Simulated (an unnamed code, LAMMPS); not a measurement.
## Atom list for Aqueous NH4+ and triflate, 1.9 mol of salt per kg of water on h-BN, relaxed from a frame at 400 K (164 atoms)

Geometry: the relaxed geometry. Computed with the unnamed code: Kohn-Sham DFT, revPBE+D4, PAW (set soft_2), plane waves; cutoff 420 eV, Γ point, fixed occupations.

Cell vectors (Å):

```
10.000 0.000 0.000
0.000 8.660 0.000
0.000 0.000 18.565
```

Positions (Å):

```
1 B 9.825 0.182 0.273
2 N 1.070 0.902 0.273
3 B 1.072 2.350 0.268
4 N 9.820 3.068 0.259
5 B 9.820 4.516 0.265
6 N 1.070 5.233 0.261
7 B 1.073 6.677 0.268
8 N 9.820 7.398 0.257
9 B 2.324 0.184 0.294
10 N 3.571 0.903 0.344
11 B 3.572 2.348 0.334
12 N 2.321 3.067 0.287
13 B 2.323 4.515 0.289
14 N 3.569 5.233 0.324
15 B 3.570 6.676 0.309
16 N 2.320 7.398 0.286
17 B 4.817 0.182 0.345
18 N 6.070 0.901 0.342
19 B 6.066 2.350 0.343
20 N 4.820 3.066 0.356
21 B 4.821 4.515 0.320
22 N 6.071 5.234 0.360
23 B 6.067 6.674 0.335
24 N 4.819 7.397 0.323
25 B 7.313 0.180 0.323
26 N 8.568 0.903 0.249
27 B 8.568 2.356 0.278
28 N 7.318 3.068 0.301
29 B 7.316 4.517 0.316
30 N 8.570 5.234 0.276
31 B 8.569 6.677 0.284
32 N 7.320 7.398 0.308
33 B 9.814 1.549 3.273
34 N 1.069 2.271 3.324
35 B 1.068 3.723 3.284
36 N 9.819 4.435 3.252
37 B 9.819 5.880 3.265
38 N 1.069 6.599 3.261
39 B 1.069 8.044 3.273
40 N 9.819 0.105 3.253
41 B 2.325 1.550 3.307
42 N 3.570 2.270 3.329
43 B 3.572 3.717 3.310
44 N 2.319 4.435 3.288
45 B 2.316 5.879 3.286
46 N 3.569 6.599 3.349
47 B 3.571 8.048 3.332
48 N 2.319 0.104 3.309
49 B 4.822 1.551 3.331
50 N 6.070 2.268 3.314
51 B 6.070 3.714 3.331
52 N 4.820 4.435 3.312
53 B 4.825 5.877 3.319
54 N 6.070 6.599 3.327
55 B 6.070 8.044 3.336
56 N 4.819 0.104 3.343
57 B 7.317 1.550 3.304
58 N 8.569 2.269 3.285
59 B 8.568 3.717 3.285
60 N 7.320 4.434 3.316
61 B 7.319 5.879 3.314
62 N 8.570 6.599 3.294
63 B 8.567 8.045 3.276
64 N 7.320 0.104 3.305
65 O 2.742 4.673 8.539
66 S 3.002 5.341 9.827
67 O 2.395 4.709 10.999
68 O 2.834 6.810 9.752
69 C 4.847 5.120 10.100
70 F 5.157 3.809 10.044
71 F 5.534 5.772 9.143
72 F 5.200 5.612 11.302
73 N 9.077 1.634 10.408
74 H 9.033 2.513 9.846
75 H 8.115 1.410 10.769
76 H 9.739 1.814 11.181
77 H 9.442 0.835 9.852
78 O 3.386 4.923 14.119
79 H 3.701 5.837 13.915
80 H 3.906 4.345 13.528
81 O 5.070 4.368 16.192
82 H 5.094 3.391 16.217
83 H 4.348 4.578 15.539
84 O 7.852 5.378 7.291
85 H 8.687 5.120 6.831
86 H 7.165 4.731 7.007
87 O 0.069 7.681 6.345
88 H 9.140 7.811 6.095
89 H 0.504 8.556 6.179
90 O 5.830 3.665 6.330
91 H 5.208 3.007 6.699
92 H 5.249 4.455 6.196
93 O 9.175 4.273 9.500
94 H 8.580 4.754 8.882
95 H 9.131 4.734 10.358
96 O 7.121 7.702 14.185
97 H 6.228 7.891 13.821
98 H 7.100 6.713 14.328
99 O 2.259 8.366 11.964
100 H 1.376 8.088 12.309
101 H 2.419 7.825 11.161
102 O 7.047 4.983 14.484
103 H 7.945 4.697 14.774
104 H 6.415 4.784 15.234
105 O 9.731 4.479 14.899
106 H 0.237 3.653 15.093
107 H 0.204 5.231 15.325
108 O 2.805 0.200 15.789
109 H 2.218 8.079 15.918
110 H 2.176 0.905 15.485
111 O 7.028 8.105 7.036
112 H 7.254 7.159 7.189
113 H 6.281 8.293 7.649
114 O 8.446 1.799 7.205
115 H 7.977 0.925 7.165
116 H 7.814 2.432 6.826
117 O 9.819 7.615 13.040
118 H 8.889 7.885 13.190
119 H 9.744 6.697 12.644
120 O 4.148 5.888 6.343
121 H 3.661 6.169 5.551
122 H 3.475 5.569 6.975
123 O 0.119 7.962 9.147
124 H 0.016 7.823 8.179
125 H 1.002 7.601 9.338
126 O 5.454 2.951 13.151
127 H 6.115 3.625 13.435
128 H 5.333 2.399 13.954
129 O 1.356 2.204 12.196
130 H 1.864 2.954 11.837
131 H 1.874 1.386 11.981
132 O 4.979 0.237 8.909
133 H 4.418 0.915 8.453
134 H 4.367 8.161 9.088
135 O 3.539 2.155 7.539
136 H 3.277 2.952 8.043
137 H 2.699 1.881 7.104
138 O 6.498 1.041 11.291
139 H 6.067 1.735 11.841
140 H 5.894 0.851 10.542
141 O 9.848 5.100 12.205
142 H 9.833 4.741 13.131
143 H 0.769 4.988 11.897
144 O 0.465 4.917 6.405
145 H 0.547 5.891 6.309
146 H 0.852 4.728 7.279
147 O 0.901 1.998 14.934
148 H 1.029 2.056 13.953
149 H 0.096 1.453 15.095
150 O 0.737 6.987 15.617
151 H 0.054 7.517 16.078
152 H 0.529 7.213 14.674
153 O 8.782 0.393 15.825
154 H 8.444 0.633 16.706
155 H 8.057 8.596 15.318
156 O 4.270 7.596 13.744
157 H 3.698 7.880 12.995
158 H 3.823 8.049 14.498
159 O 5.193 1.544 15.698
160 H 4.379 1.014 15.872
161 H 5.921 0.908 15.768
162 O 1.015 1.582 6.315
163 H 0.122 1.819 6.691
164 H 1.042 2.038 5.453
```

**Question.** What Löwdin charge does each atom carry?

Charges in e, in the order of the atoms, ten a line:

```
+0.387 -0.353 +0.407 -0.354 +0.410 -0.353 +0.405 -0.356 +0.408 -0.350
+0.405 -0.354 +0.414 -0.350 +0.410 -0.353 +0.401 -0.353 +0.400 -0.351
+0.424 -0.349 +0.412 -0.354 +0.378 -0.365 +0.396 -0.354 +0.411 -0.353
+0.400 -0.355 +0.395 -0.357 +0.413 -0.340 +0.414 -0.342 +0.407 -0.345
+0.401 -0.344 +0.414 -0.343 +0.400 -0.354 +0.412 -0.345 +0.423 -0.341
+0.427 -0.341 +0.405 -0.342 +0.426 -0.344 +0.417 -0.345 +0.415 -0.343
+0.417 -0.345 +0.401 -0.343 -0.744 +2.268 -0.739 -0.753 +0.679 -0.212
-0.207 -0.205 -0.532 +0.348 +0.341 +0.338 +0.345 -0.700 +0.384 +0.391
-0.679 +0.385 +0.380 -0.685 +0.380 +0.386 -0.665 +0.404 +0.388 -0.710
+0.398 +0.386 -0.722 +0.389 +0.399 -0.704 +0.404 +0.386 -0.675 +0.390
+0.390 -0.696 +0.388 +0.375 -0.685 +0.391 +0.394 -0.690 +0.390 +0.385
-0.723 +0.392 +0.396 -0.703 +0.387 +0.407 -0.698 +0.403 +0.379 -0.680
+0.397 +0.395 -0.717 +0.386 +0.392 -0.698 +0.392 +0.390 -0.692 +0.406
+0.388 -0.691 +0.391 +0.402 -0.693 +0.397 +0.400 -0.716 +0.392 +0.397
-0.677 +0.387 +0.392 -0.695 +0.389 +0.406 -0.671 +0.388 +0.391 -0.671
+0.389 +0.380 -0.687 +0.392 +0.382 -0.694 +0.389 +0.379 -0.674 +0.395
+0.404 -0.667 +0.393 +0.396
```

Forces are small here, 0.0050 eV/Å r.m.s. The Löwdin charges lack the electrons that the projection spills, 0.033 e an atom on average.

Run time: 20 s on 4 threads of Intel Xeon 6975P-C (Granite Rapids), shared host (unnamed code, SCF and DOS, revPBE+D4, B32H62CSN33O32F3, 164 atoms, k-mesh 1×1×1, cutoff 420 eV).

[Logs are printed without paths, hosts, clocks, repeated set-up lines and the standing remarks that a program may print on its own settings, such as how far it seeks lower states.]

[Hosts, paths, dates, database ids (printed as entryN), source tags and the programs' standing remarks are cut or masked in the printed files.]
